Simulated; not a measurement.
# What SnGe (model cell, started as rocksalt type) distorts into, part 3 of 3

Aim: this structure of SnGe (model cell, started as rocksalt type) is to be tested for unstable modes, and one is followed downhill.

DFT PBEsol, scalar-relativistic, plane waves, PAW.

So far. Step 5 (Energy along the mode, all amplitudes (two of the runs …): The lowest of the steps tried is at 0.14 Å, 0.663 meV/atom below the parent; the bottom of the well need not coincide with a step. Step 7 (The new phase in its own primitive cell): The largest force component left is 0.048 meV/Å and the pressure is 0.000 GPa, within the tolerances set. The cell now holds 22.98 Å³/atom. The relaxed cell has a, b, c = 4.042, 5.510, 4.126 Å (conventional setting).

The structure was built from a prototype and need not be the compound's stable phase.

## 8. Modes of the new phase, k-mesh 10×8×10

A relaxed structure may still be a saddle point, so its zone-centre modes are computed. No field response is asked, since the mesh shows no gap.

Input file input.yaml:

```yaml
crystal:
  lattice:
    - [4.0423997896, 0.0, 0.0]
    - [0.0, 5.5098194892, 0.0]
    - [0.0, 0.0, 4.1264814782]
  atoms:
    - { symbol: Sn, position: [0.5, 0.5, 0.1567840973] }
    - { symbol: Sn, position: [0.0, 0.0, 0.8432159027] }
    - { symbol: Ge, position: [0.5, 0.0, 0.3438802248] }
    - { symbol: Ge, position: [0.0, 0.5, 0.6561197752] }
kpoints:
  mp_grid: { grid: [10, 8, 10] }
hamiltonian:
  xc: pbesol
scf:
  occupations: { method: methfessel_paxton, width: 0.15 }
output:
  eigenvalues: true
phonons:
  method: dfpt
```

Run with:

```sh
dft run input.yaml --threads 4 --pin off --max-ram 7168MiB --backend cpu --events-out ev --progress --plain --runs-dir out
```

Numbers of over 12 decimals in the logs are rounded to 6 here.

Log:

```text
zone centre: on kpoints.mp_grid the ground state, and the responses unless they are solved on pairs of k-points, stand on 180 of the mesh's 800 k-points, reduced under 4 symmetry operations, with k and −k counted as one. Each operation leaves every solved displacement unchanged or reverses it
[...]
Crystal: 4 atoms, lattice volume = 91.909 Å³
Basis set: ecut = 420 eV, 1819 PW (Γ), exchange–correlation on 60×80×60 points (8 copies of the dense FFT grid, shifted against one another)
Bands: 34, of which v1, the nominal top of the filled ones, is band 28 counted from 1 (27 counted from 0)
Symmetry: 8 space group operations
k-points: 180 of 800 (irreducible under 4 space group operations, time reversal used)
[...]
SCF iter   1: F=—  HF=-20406.066185 eV  |F-HF|=—  |Δ(HF+E_count)|=         —  Δρ=2.50e-3  dr2=4.13e-3  ethr=1.77e-3  ⟨swp⟩=6.2  Hψ=24582  notcnv=0
[...]
SCF iter  11: F=-20406.061515 eV  HF=-20406.061515 eV  |F-HF|=1.46e-11  |Δ(HF+E_count)|=  6.55e-11  S|Δr|=    0.00e0  Δρ=2.64e-8  dr2=7.89e-13  ethr=1.00e-12  ⟨swp⟩=8.0  Hψ=34310  notcnv=0
SCF 1 converged in 11 iterations: F = -20406.061515 eV  dr2 = 7.89e-13
[...]
DFPT response loops at Γ: preconditioner auto → Kerker (q_TF=auto, 2.512 Å⁻¹) (partly filled bands, converged f_vac=0.000); β = 1.00, the filter's whole step (`scf.mixing.beta` (0.50) is not read by the response loops under this deck's `scf.mixing.preconditioner`; to damp them name `kerker` or `kerker_dos`, under which they read `scf.mixing.beta`, and type it under 1.00, their step now; both keys bind the ground state too); Broyden in place of MSR1
SCF converged after 11 iterations
[...]
Free energy (F): -20406.061515 eV
[...]
Internal energy: -20406.059782 eV  (E = F + TS)
E sigma→0 (E₀):  -20406.061082 eV
Entropy (-TS):   -0.001732 eV (-0.433 meV/atom)
Fermi energy:    10.646011 eV
[...]
--- Band table (eV; the first three rows and the last of 180) ---
  k-point 0: bands = [... 24 lower, 7.6194, 8.0863, 10.0895, 10.3730, 11.1347, 11.1457, 14.0681, 15.4268, ... 2 higher]
  k-point 1: bands = [... 24 lower, 7.9258, 8.1916, 9.3935, 10.8724, 11.1962, 11.2501, 14.4522, 15.3275, ... 2 higher]
  k-point 2: bands = [... 24 lower, 7.5202, 8.5053, 9.4283, 10.1882, 11.5542, 12.2419, 14.3690, 14.7406, ... 2 higher]
  k-point 179: bands = [... 24 lower, 6.2289, 6.2289, 6.2991, 6.2991, 13.4019, 13.4019, 13.9893, 13.9893, ... 2 higher]
--- Phonons (Γ-DFPT): 6 representative perturbations + reference, on 180 of 800 k-points (Σ response iterations 18) ---
  k mesh reduced under 4 symmetry operations, with k and −k counted as one. Each operation leaves every solved displacement unchanged or reverses it
  ASR residual: 2.724e-5 → 0.000e0 eV/Å²; symmetrization residual: 2.296e-5 eV/Å²
  ASR residual per site (eV/Å²): 2.72e-5 2.72e-5 2.24e-5 2.24e-5
  Γ frequencies (cm⁻¹): -21.32 0.00 0.00 0.00 41.74 50.47 114.45 133.16 136.56 143.85 148.41 153.82
  non-analytic LO–TO correction: not included (Born effective charges unavailable; polar crystals: no LO–TO splitting at Γ)
```

Elapsed: 3.2 min, on 4 threads of Arm Neoverse N1, shared host; peak memory 2.1 GiB.

This step gave:

- sum-rule residual before enforcement: 2.72e-5 eV/Å²
- point group: mmm
- highest optical mode at the zone centre (no LO-TO term): 153.8 cm⁻¹
- lowest optical zone-centre mode: -21.32 cm⁻¹

Patterns of degenerate modes are one choice out of their space. The modes at Γ (shares of kinetic energy by element, %) (negative means imaginary):

```
mode  frequency (cm⁻¹)  symmetry  Sn %  Ge %
   1             -21.3       B2g    57    43
   2               0.0  acoustic    62    38
   3               0.0  acoustic    62    38
   4               0.0  acoustic    62    38
   5              41.7        Ag    67    33
   6              50.5       B3g    59    41
   7             114.5       B3u    38    62
   8             133.2       B2g    43    57
   9             136.6       B1u    38    62
  10             143.8       B2u    38    62
  11             148.4        Ag    33    67
  12             153.8       B3g    41    59
```

Displacements in mode 1 (-21.3 cm⁻¹), the largest set to 1:
```
Sn1  0.90  0.00  0.00
Sn2 -0.90  0.00  0.00
Ge3 -1.00  0.00  0.00
Ge4  1.00  0.00  0.00
```

Displacements in mode 7 (114.5 cm⁻¹), the largest set to 1:
```
Sn1 -0.61  0.00  0.00
Sn2 -0.61  0.00  0.00
Ge3  1.00  0.00  0.00
Ge4  1.00  0.00  0.00
```

Before it was imposed, the acoustic sum rule was missed by 2.7e-5 eV/Å². Small misses are needed for a sound result but don't prove that mesh and cutoff are converged. The lowest optical mode is imaginary, 21.3i cm⁻¹, so the energy falls along it.

## 9. Outcome

```json
{
 "unstable mode of the parent": "q = (0, -0.5, -0.5), 11i cm⁻¹",
 "depth at the lowest point sampled": "0.663 meV/atom",
 "largest atomic shift at that point": "0.14 Å",
 "space group reached (within 0.01 Å)": "Pmmn",
 "energy gained over the parent (first relaxation, on the mesh of the frozen mode)": "6.45 meV/atom",
 "volume per atom, phase reached": "23.0 Å³",
 "lowest optical zone-centre mode, phase reached": "-21.3 cm⁻¹",
 "highest optical mode at the zone centre (no LO-TO term), phase reached": "154 cm⁻¹"
}
```

In words: Along this mode the structure falls into Pmmn, 6.45 meV/atom below the parent. At the parent's cell the well is 0.663 meV/atom deep on the steps tried, with its lowest point at a shift of 0.14 Å. Relaxing atoms and cell changes the gain by +5.78 meV/atom against the lowest step (energies at zero smearing). Most of the total comes from this relaxation. The new phase still has an imaginary mode at the zone centre of its cell, so it is a saddle point on the way to a lower structure. How so shallow a well moves with the k mesh was not tested. Of the 3 patterns followed to their end from this parent, this one ends 17.7 meV/atom above the lowest, Cmcm. Each path keeps the symmetry of its pattern, so a lower phase may lie along a pattern not tried. With no gap, or one that is small against the smearing, the frequencies hang on the k mesh and the smearing, most of all near Kohn anomalies. Spin-orbit coupling is left out, which can matter for the heavy elements here. The starting cell was built on a prototype and not taken from a measurement, so the phase need not exist.

[Logs are printed without paths, hosts, clocks, repeated set-up lines and the standing remarks that a program may print on its own settings, such as how far it seeks lower states.]

[Hosts, paths, dates, database ids (printed as entryN), source tags and the programs' standing remarks are cut or masked in the printed files.]
